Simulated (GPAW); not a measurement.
## 1T-TaS2 monolayer: work function by functional and basis

How far do functional and basis move the work function of 1T-TaS2 monolayer?

Calculated with GPAW 26.7.0; GPAW, PAW setups; layer in a repeated cell with vacuum, relaxation of atoms and in-plane cell, in the first sound run; inputs show where later runs differ.

## Step 1: The starting structure

The cell holds 3 atoms: 2 S and 1 Ta. Cell: a = 3.340 Å, b = 3.340 Å, c = 17.488 Å, α = 90.0°, β = 90.0°, γ = 120.0°. Vacuum lies along c.

## Step 2: Relaxation

The atoms are relaxed first, since the surface dipole, and with it the work function, follows the positions of the outer layers.

Contents of run.py:

```python
import json
import numpy as np
from ase import Atoms
from ase.filters import FrechetCellFilter
from ase.optimize import BFGS
from gpaw import GPAW, PW

slab = Atoms(
    ['S', 'Ta', 'S'],
    positions=[
        [1.67000, 0.96417, 7.00000],
        [0.00000, 0.00000, 8.74398],
        [-0.00000, 1.92835, 10.48796]],
    cell=[[3.34, 0.0, 0.0], [-1.67, 2.89252, 0.0], [0.0, 0.0, 17.488]],
    pbc=[True, True, True])

slab.calc = GPAW(mode=PW(600), xc='PBE', kpts={'size': (9, 9, 1), 'gamma': True},
                 occupations={'name': 'fermi-dirac', 'width': 0.05}, nbands='160%',
                 convergence={'density': 1e-05}, maxiter=200,
                 symmetry={'tolerance': 1e-3}, txt='slab.txt')
result = {}
# The in-plane cell is free; stress needs a cell that repeats along all three vectors
path = []
opt = BFGS(FrechetCellFilter(slab, mask=[1, 1, 0, 0, 0, 1]), maxstep=0.2)
opt.attach(lambda: path.append((slab.get_potential_energy(), slab.positions.tolist(), slab.get_forces().tolist())))
result['relaxed'] = bool(opt.run(fmax=0.02, steps=45))
result['path'] = path
result['cell'] = slab.cell.tolist()
print('in-plane lattice', slab.cell.cellpar().round(4)[[0, 1, 5]])
energy = slab.get_potential_energy()
fermi = slab.calc.get_fermi_level()
v = slab.calc.get_electrostatic_potential().mean((0, 1)) - fermi
n = slab.calc.get_pseudo_density().mean((0, 1))
L = slab.cell[2, 2]
z = np.arange(len(v)) * L / len(v)
low, high = slab.positions[:, 2].min(), slab.positions[:, 2].max()
below, above = np.interp([low - 4.8, high + 4.8], z, v)
slopes = [np.interp(x, z, np.gradient(v, z)) for x in (low - 4.8, high + 4.8)]
eps = np.array([[slab.calc.get_eigenvalues(k, s) for k in range(len(slab.calc.get_ibz_k_points()))]
                for s in range(slab.calc.get_number_of_spins())]) - fermi
top, bottom = eps[eps < 0].max(), eps[eps > 0].min()
dipole = slab.get_dipole_moment()[2]
print(f'energy {energy:.4f} eV, Fermi level {fermi:.4f} eV, dipole {dipole:.5f} e A')
print(f'potential 4.8 A off the faces, from the Fermi level: lower {below:.4f} eV, upper {above:.4f} eV')
print(f'slope of the potential there: lower {slopes[0]:.5f}, upper {slopes[1]:.5f} eV/A')
print(f'nearest levels on the mesh: {top:.4f} and {bottom:.4f} eV')
print('magnetic moment', round(slab.get_magnetic_moment(), 3))
result.update(energy=energy, fermi=fermi, dipole=dipole, below=below, above=above, slopes=slopes, edges=[top, bottom],
              z=z.tolist(), v=v.tolist(), n=n.tolist(), positions=slab.positions.tolist(),
              forces=slab.get_forces(apply_constraint=False).tolist(), moments=slab.get_magnetic_moments().tolist())
json.dump(result, open('result.json', 'w'))
```

The run is started by

```console
$ OMP_NUM_THREADS=1 OPENBLAS_NUM_THREADS=1 python run.py
```

What it wrote:

```text
Step          Energy          fmax
BFGS:    0      -20.653284        2.461118
BFGS:    1      -20.826559        2.061260
BFGS:    2      -21.092657        1.040402
BFGS:    3      -21.133682        0.482119
BFGS:    4      -21.143784        0.436930
BFGS:    5      -21.178588        0.035390
BFGS:    6      -21.178786        0.002466
in-plane lattice [  3.3794   3.3794 120.    ]
energy -21.1720 eV, Fermi level -0.8193 eV, dipole -0.00041 e A
potential 4.8 A off the faces, from the Fermi level: lower 5.1579 eV, upper 5.1599 eV
slope of the potential there: lower -0.00046, upper -0.00038 eV/A
nearest levels on the mesh: -0.1928 and 0.0278 eV
magnetic moment 0.0
```

The job ended after 2.7 min (1 thread of Arm Neoverse V1, shared host; peak memory 0.29 GiB).

Numbers from this step:

```
dipole along the normal                    : -4.06e-4 e·Å
levels nearest the Fermi level on the mesh : -0.1928, 0.02775 eV from the Fermi level
```

Table of electrostatic potential energy of an electron (without an applied field's), less the Fermi level, planar mean by z:

| z (Å) | electrostatic potential energy of an electron (without an applied field's), less the Fermi level, planar mean (eV) |
| --- | --- |
| 0.0 | 5.16 |
| 0.5 | 5.16 |
| 1.0 | 5.16 |
| 1.5 | 5.16 |
| 2.0 | 5.16 |
| 2.5 | 5.16 |
| 3.0 | 5.16 |
| 3.5 | 5.16 |
| 4.0 | 5.16 |
| 4.5 | 5.15 |
| 5.0 | 5.12 |
| 5.5 | 4.96 |
| 6.0 | 4.18 |
| 6.5 | 0.412 |
| 7.0 | -12.5 |
| 7.5 | -11.6 |
| 8.0 | -7.33 |
| 8.5 | -18.0 |
| 9.0 | -17.7 |
| 9.5 | -7.21 |
| 10.0 | -11.9 |
| 10.5 | -12.1 |
| 11.0 | 0.598 |
| 11.5 | 4.22 |
| 12.0 | 4.97 |
| 12.5 | 5.12 |
| 13.0 | 5.15 |
| 13.5 | 5.16 |
| 14.0 | 5.16 |
| 14.5 | 5.16 |
| 15.0 | 5.16 |
| 15.5 | 5.16 |
| 16.0 | 5.16 |
| 16.5 | 5.16 |
| 17.0 | 5.16 |

Table of pseudo valence density, planar mean by z:

| z (Å) | pseudo valence density, planar mean (e/Å³) |
| --- | --- |
| 0.00 | 0 |
| 0.52 | 0 |
| 0.87 | 0 |
| 1.40 | 0 |
| 1.92 | 0 |
| 2.27 | 0 |
| 2.80 | 2.4e-6 |
| 3.32 | 1.2e-5 |
| 3.67 | 3.4e-5 |
| 4.20 | 1.7e-4 |
| 4.72 | 9.0e-4 |
| 5.07 | 0.00276 |
| 5.60 | 0.0151 |
| 6.12 | 0.0801 |
| 6.47 | 0.208 |
| 7.00 | 0.376 |
| 7.52 | 0.466 |
| 7.87 | 0.456 |
| 8.39 | 0.797 |
| 8.92 | 1.06 |
| 9.44 | 0.477 |
| 9.79 | 0.467 |
| 10.32 | 0.361 |
| 10.84 | 0.295 |
| 11.19 | 0.133 |
| 11.72 | 0.0266 |
| 12.24 | 0.00484 |
| 12.59 | 0.00158 |
| 13.12 | 3.0e-4 |
| 13.64 | 5.9e-5 |
| 13.99 | 2.0e-5 |
| 14.52 | 4.1e-6 |
| 15.04 | 0 |
| 15.39 | 0 |
| 15.91 | 0 |
| 16.44 | 0 |
| 16.79 | 0 |
| 17.31 | 0 |

The relaxation lowered the energy of the cell by 0.528 eV (energies extrapolated to zero smearing; the optimiser's log prints free energies). The largest force left on a free atom is 8.6e-4 eV/Å.

## Step 3: Plane waves, PBE

The work function is the vacuum plateau of the electrostatic potential less the Fermi level; a dipole layer lets the two faces have plateaus of their own.

This step: GPAW, PAW setups; slab in vacuum (GPAW 26.7.0).

The cell differs from the one that the last finished run ended in (c 17.488 → 17.072 Å).

run.py: that of step 2 with these lines changed.

```diff
@@ -3,4 +3,2 @@
 from ase import Atoms
-from ase.filters import FrechetCellFilter
-from ase.optimize import BFGS
 from gpaw import GPAW, PW
@@ -10,21 +8,14 @@
     positions=[
-        [1.67000, 0.96417, 7.00000],
-        [0.00000, 0.00000, 8.74398],
-        [-0.00000, 1.92835, 10.48796]],
-    cell=[[3.34, 0.0, 0.0], [-1.67, 2.89252, 0.0], [0.0, 0.0, 17.488]],
-    pbc=[True, True, True])
+        [1.68968, 0.97553, 7.00000],
+        [0.00000, -0.00000, 8.53586],
+        [-0.00000, 1.95107, 10.07171]],
+    cell=[[3.37936, 0.0, 0.0], [-1.68968, 2.92661, 0.0], [0.0, 0.0, 17.0717]],
+    pbc=[True, True, False])
 
-slab.calc = GPAW(mode=PW(600), xc='PBE', kpts={'size': (9, 9, 1), 'gamma': True},
+slab.calc = GPAW(mode=PW(400), xc='PBE', kpts={'size': (9, 9, 1), 'gamma': True},
                  occupations={'name': 'fermi-dirac', 'width': 0.05}, nbands='160%',
                  convergence={'density': 1e-05}, maxiter=200,
+                 poissonsolver={'dipolelayer': 'xy'},
                  symmetry={'tolerance': 1e-3}, txt='slab.txt')
 result = {}
-# The in-plane cell is free; stress needs a cell that repeats along all three vectors
-path = []
-opt = BFGS(FrechetCellFilter(slab, mask=[1, 1, 0, 0, 0, 1]), maxstep=0.2)
-opt.attach(lambda: path.append((slab.get_potential_energy(), slab.positions.tolist(), slab.get_forces().tolist())))
-result['relaxed'] = bool(opt.run(fmax=0.02, steps=45))
-result['path'] = path
-result['cell'] = slab.cell.tolist()
-print('in-plane lattice', slab.cell.cellpar().round(4)[[0, 1, 5]])
 energy = slab.get_potential_energy()
```

What it wrote:

```text
energy -21.1411 eV, Fermi level -0.7145 eV, dipole 0.00013 e A
potential 4.8 A off the faces, from the Fermi level: lower 5.1617 eV, upper 5.1592 eV
slope of the potential there: lower -0.00006, upper 0.00006 eV/A
nearest levels on the mesh: -0.1929 and 0.0277 eV
magnetic moment 0.0
```

Elapsed: 16 s, on 1 thread; peak memory 0.17 GiB.

This step gave:

* dipole along the normal: 1.29e-4 e·Å
* levels nearest the Fermi level on the mesh: -0.1929, 0.02774 eV from the Fermi level
* upper work function: 5.159 eV
* lower work function: 5.162 eV

Electrostatic potential energy of an electron (without an applied field's), less the Fermi level, planar mean against z:

| z (Å) | electrostatic potential energy of an electron (without an applied field's), less the Fermi level, planar mean (eV) |
| --- | --- |
| 0.0 | 5.16 |
| 0.5 | 5.16 |
| 1.0 | 5.16 |
| 1.5 | 5.16 |
| 2.0 | 5.16 |
| 2.5 | 5.16 |
| 3.0 | 5.16 |
| 3.5 | 5.16 |
| 4.0 | 5.16 |
| 4.5 | 5.15 |
| 5.0 | 5.08 |
| 5.5 | 4.78 |
| 6.0 | 3.26 |
| 6.5 | -3.57 |
| 7.0 | -16.4 |
| 7.5 | -7.58 |
| 8.0 | -10.8 |
| 8.5 | -20.7 |
| 9.0 | -12.6 |
| 9.5 | -6.83 |
| 10.0 | -16.2 |
| 10.5 | -5.52 |
| 11.0 | 2.78 |
| 11.5 | 4.68 |
| 12.0 | 5.06 |
| 12.5 | 5.14 |
| 13.0 | 5.15 |
| 13.5 | 5.16 |
| 14.0 | 5.16 |
| 14.5 | 5.16 |
| 15.0 | 5.16 |
| 15.5 | 5.16 |
| 16.0 | 5.16 |
| 16.5 | 5.16 |

Table of pseudo valence density, planar mean by z:

z (Å), pseudo valence density, planar mean (e/Å³) and a bar from the least value:
```
     0.00       0.00 
     0.64       0.00 
     1.07       0.00 
     1.71       0.00 
     2.35       0.00 
     2.99       0.00 
     3.41       0.00 
     4.05       0.00 
     4.69       0.00 
     5.33       0.01 
     5.76       0.05 #
     6.40       0.28 ########
     7.04       0.38 ###########
     7.47       0.47 ##############
     8.11       0.69 #####################
     8.75       1.00 ##############################
     9.39       0.46 ##############
     9.82       0.45 ##############
    10.46       0.36 ###########
    11.10       0.10 ###
    11.52       0.03 #
    12.16       0.00 
    12.80       0.00 
    13.44       0.00 
    13.87       0.00 
    14.51       0.00 
    15.15       0.00 
    15.79       0.00 
    16.22       0.00 
    16.86       0.00
```

The potential is flat to 6.0e-5 eV/Å where it is read, so the vacuum is wide enough.

## Step 4: Self-consistent run: xc = "revPBE"

The same geometry under revPBE, to see how far the functional moves the levels against the vacuum.

run.py: that of step 3 with these lines changed.

```diff
@@ -14,3 +14,3 @@
 
-slab.calc = GPAW(mode=PW(400), xc='PBE', kpts={'size': (9, 9, 1), 'gamma': True},
+slab.calc = GPAW(mode=PW(400), xc='revPBE', kpts={'size': (9, 9, 1), 'gamma': True},
                  occupations={'name': 'fermi-dirac', 'width': 0.05}, nbands='160%',
```

What it wrote:

```text
energy -20.2091 eV, Fermi level -0.6251 eV, dipole 0.00013 e A
potential 4.8 A off the faces, from the Fermi level: lower 5.0647 eV, upper 5.0622 eV
slope of the potential there: lower -0.00006, upper 0.00006 eV/A
nearest levels on the mesh: -0.1963 and 0.0279 eV
magnetic moment 0.0
```

Elapsed: 14 s, on 1 thread; peak memory 0.17 GiB.

Numbers from this step:

- levels nearest the Fermi level on the mesh: -0.1963, 0.02790 eV from the Fermi level
- upper work function: 5.062 eV
- lower work function: 5.065 eV

Electrostatic potential energy of an electron (without an applied field's), less the Fermi level, planar mean against z:

| z (Å) | electrostatic potential energy of an electron (without an applied field's), less the Fermi level, planar mean (eV) |
| --- | --- |
| 0.0 | 5.06 |
| 0.5 | 5.06 |
| 1.0 | 5.06 |
| 1.5 | 5.06 |
| 2.0 | 5.06 |
| 2.5 | 5.06 |
| 3.0 | 5.06 |
| 3.5 | 5.06 |
| 4.0 | 5.06 |
| 4.5 | 5.05 |
| 5.0 | 4.99 |
| 5.5 | 4.69 |
| 6.0 | 3.18 |
| 6.5 | -3.63 |
| 7.0 | -16.5 |
| 7.5 | -7.66 |
| 8.0 | -10.9 |
| 8.5 | -20.8 |
| 9.0 | -12.6 |
| 9.5 | -6.90 |
| 10.0 | -16.3 |
| 10.5 | -5.59 |
| 11.0 | 2.71 |
| 11.5 | 4.59 |
| 12.0 | 4.96 |
| 12.5 | 5.04 |
| 13.0 | 5.06 |
| 13.5 | 5.06 |
| 14.0 | 5.06 |
| 14.5 | 5.06 |
| 15.0 | 5.06 |
| 15.5 | 5.06 |
| 16.0 | 5.06 |
| 16.5 | 5.06 |

Table of pseudo valence density, planar mean by z:

z (Å), pseudo valence density, planar mean (e/Å³) and a bar from the least value:
```
     0.00       0.00 
     0.43       0.00 
     0.85       0.00 
     1.28       0.00 
     1.92       0.00 
     2.35       0.00 
     2.77       0.00 
     3.20       0.00 
     3.63       0.00 
     4.05       0.00 
     4.48       0.00 
     4.91       0.00 
     5.55       0.03 #
     5.98       0.10 ###
     6.40       0.28 ########
     6.83       0.37 ###########
     7.26       0.46 ##############
     7.68       0.46 ##############
     8.11       0.69 #####################
     8.75       1.00 ##############################
     9.18       0.50 ###############
     9.60       0.47 ##############
    10.03       0.38 ###########
    10.46       0.37 ###########
    10.88       0.17 #####
    11.31       0.05 #
    11.95       0.01 
    12.38       0.00 
    12.80       0.00 
    13.23       0.00 
    13.66       0.00 
    14.08       0.00 
    14.51       0.00 
    14.94       0.00 
    15.58       0.00 
    16.00       0.00 
    16.43       0.00 
    16.86       0.00
```

Force by atom:

| atom | x (eV/Å) | y (eV/Å) | z (eV/Å) | size |
| --- | --- | --- | --- | --- |
| S1 | 0.000 | 0.000 | -0.163 | 0.163 |
| Ta2 | 0.000 | 0.000 | 0.000 | 0.000 |
| S3 | 0.000 | 0.000 | 0.163 | 0.163 |

The upper face's work function is 5.062 eV, against 5.159 eV in the first plane-wave PBE run at this geometry.

## Step 5: Self-consistent run: xc = "vdW-DF2"

The same geometry under vdW-DF2, to see how far the functional moves the levels against the vacuum (the van der Waals functionals take revPBE setups).

run.py: that of step 4 with these lines changed.

```diff
@@ -14,3 +14,3 @@
 
-slab.calc = GPAW(mode=PW(400), xc='revPBE', kpts={'size': (9, 9, 1), 'gamma': True},
+slab.calc = GPAW(mode=PW(400), xc='vdW-DF2', kpts={'size': (9, 9, 1), 'gamma': True},
                  occupations={'name': 'fermi-dirac', 'width': 0.05}, nbands='160%',
```

What it wrote:

```text
energy -222.5546 eV, Fermi level -0.9135 eV, dipole 0.00013 e A
potential 4.8 A off the faces, from the Fermi level: lower 5.4899 eV, upper 5.4874 eV
slope of the potential there: lower -0.00009, upper 0.00009 eV/A
nearest levels on the mesh: -0.1847 and 0.0283 eV
magnetic moment 0.0
```

Wall time 23 s (1 thread); peak memory 0.28 GiB.

Numbers from this step:

```
levels nearest the Fermi level on the mesh : -0.1847, 0.02835 eV from the Fermi level
upper work function                        : 5.487 eV
lower work function                        : 5.490 eV
```

The upper face's work function is 5.487 eV, against 5.159 eV in the first plane-wave PBE run at this geometry.

## Step 6: Self-consistent run: xc = "RPBE"

The same geometry under RPBE, to see how far the functional moves the levels against the vacuum.

run.py: that of step 5 with these lines changed.

```diff
@@ -14,3 +14,3 @@
 
-slab.calc = GPAW(mode=PW(400), xc='vdW-DF2', kpts={'size': (9, 9, 1), 'gamma': True},
+slab.calc = GPAW(mode=PW(400), xc='RPBE', kpts={'size': (9, 9, 1), 'gamma': True},
                  occupations={'name': 'fermi-dirac', 'width': 0.05}, nbands='160%',
```

What it wrote:

```text
energy -20.0569 eV, Fermi level -0.6175 eV, dipole 0.00013 e A
potential 4.8 A off the faces, from the Fermi level: lower 5.0664 eV, upper 5.0639 eV
slope of the potential there: lower -0.00007, upper 0.00006 eV/A
nearest levels on the mesh: -0.1968 and 0.0279 eV
magnetic moment 0.0
```

Wall time 15 s (1 thread); peak memory 0.17 GiB.

This step gave:

```
levels nearest the Fermi level on the mesh : -0.1968, 0.02788 eV from the Fermi level
upper work function                        : 5.064 eV
lower work function                        : 5.066 eV
```

The upper face's work function is 5.064 eV, against 5.159 eV in the first plane-wave PBE run at this geometry.

## Step 7: OptPBE vdW: xc = "optPBE-vdW"

The same geometry under optPBE-vdW, to see how far the functional moves the levels against the vacuum (the van der Waals functionals take revPBE setups).

run.py: that of step 6 with these lines changed.

```diff
@@ -14,3 +14,3 @@
 
-slab.calc = GPAW(mode=PW(400), xc='RPBE', kpts={'size': (9, 9, 1), 'gamma': True},
+slab.calc = GPAW(mode=PW(400), xc='optPBE-vdW', kpts={'size': (9, 9, 1), 'gamma': True},
                  occupations={'name': 'fermi-dirac', 'width': 0.05}, nbands='160%',
```

What it wrote:

```text
energy -49.0108 eV, Fermi level -0.8691 eV, dipole 0.00013 e A
potential 4.8 A off the faces, from the Fermi level: lower 5.3789 eV, upper 5.3764 eV
slope of the potential there: lower -0.00008, upper 0.00008 eV/A
nearest levels on the mesh: -0.1873 and 0.0281 eV
magnetic moment 0.0
```

The job ended after 23 s (1 thread; peak memory 0.28 GiB).

Numbers from this step:

```
dipole along the normal                    : 1.28e-4 e·Å
levels nearest the Fermi level on the mesh : -0.1873, 0.02806 eV from the Fermi level
upper work function                        : 5.376 eV
lower work function                        : 5.379 eV
```

The upper face's work function is 5.376 eV, against 5.159 eV in the first plane-wave PBE run at this geometry.

## Step 8: Self-consistent run: xc = "LDA"

The same geometry under LDA, to see how far the functional moves the levels against the vacuum.

run.py: that of step 7 with these lines changed.

```diff
@@ -14,3 +14,3 @@
 
-slab.calc = GPAW(mode=PW(400), xc='optPBE-vdW', kpts={'size': (9, 9, 1), 'gamma': True},
+slab.calc = GPAW(mode=PW(400), xc='LDA', kpts={'size': (9, 9, 1), 'gamma': True},
                  occupations={'name': 'fermi-dirac', 'width': 0.05}, nbands='160%',
```

What it wrote:

```text
energy -23.3498 eV, Fermi level -0.9874 eV, dipole 0.00013 e A
potential 4.8 A off the faces, from the Fermi level: lower 5.4220 eV, upper 5.4195 eV
slope of the potential there: lower -0.00006, upper 0.00006 eV/A
nearest levels on the mesh: -0.1781 and 0.0276 eV
magnetic moment 0.0
```

Run time: 14 s. Hardware: 1 thread; peak memory 0.16 GiB.

Numbers from this step:

* dipole along the normal: 1.29e-4 e·Å
* levels nearest the Fermi level on the mesh: -0.1781, 0.02760 eV from the Fermi level
* upper work function: 5.420 eV
* lower work function: 5.422 eV

Electrostatic potential energy of an electron (without an applied field's), less the Fermi level, planar mean against z:

| z (Å) | electrostatic potential energy of an electron (without an applied field's), less the Fermi level, planar mean (eV) |
| --- | --- |
| 0.0 | 5.42 |
| 0.5 | 5.42 |
| 1.0 | 5.42 |
| 1.5 | 5.42 |
| 2.0 | 5.42 |
| 2.5 | 5.42 |
| 3.0 | 5.42 |
| 3.5 | 5.42 |
| 4.0 | 5.42 |
| 4.5 | 5.41 |
| 5.0 | 5.35 |
| 5.5 | 5.03 |
| 6.0 | 3.49 |
| 6.5 | -3.34 |
| 7.0 | -16.1 |
| 7.5 | -7.27 |
| 8.0 | -10.4 |
| 8.5 | -20.3 |
| 9.0 | -12.2 |
| 9.5 | -6.50 |
| 10.0 | -15.9 |
| 10.5 | -5.29 |
| 11.0 | 3.01 |
| 11.5 | 4.93 |
| 12.0 | 5.32 |
| 12.5 | 5.40 |
| 13.0 | 5.42 |
| 13.5 | 5.42 |
| 14.0 | 5.42 |
| 14.5 | 5.42 |
| 15.0 | 5.42 |
| 15.5 | 5.42 |
| 16.0 | 5.42 |
| 16.5 | 5.42 |

The upper face's work function is 5.420 eV, against 5.159 eV in the first plane-wave PBE run at this geometry.

(Part 1 of 2 ends here.)

[Logs are printed without paths, hosts, clocks, repeated set-up lines and the standing remarks that a program may print on its own settings, such as how far it seeks lower states.]

[Hosts, paths, dates, database ids (printed as entryN), source tags and the programs' standing remarks are cut or masked in the printed files.]
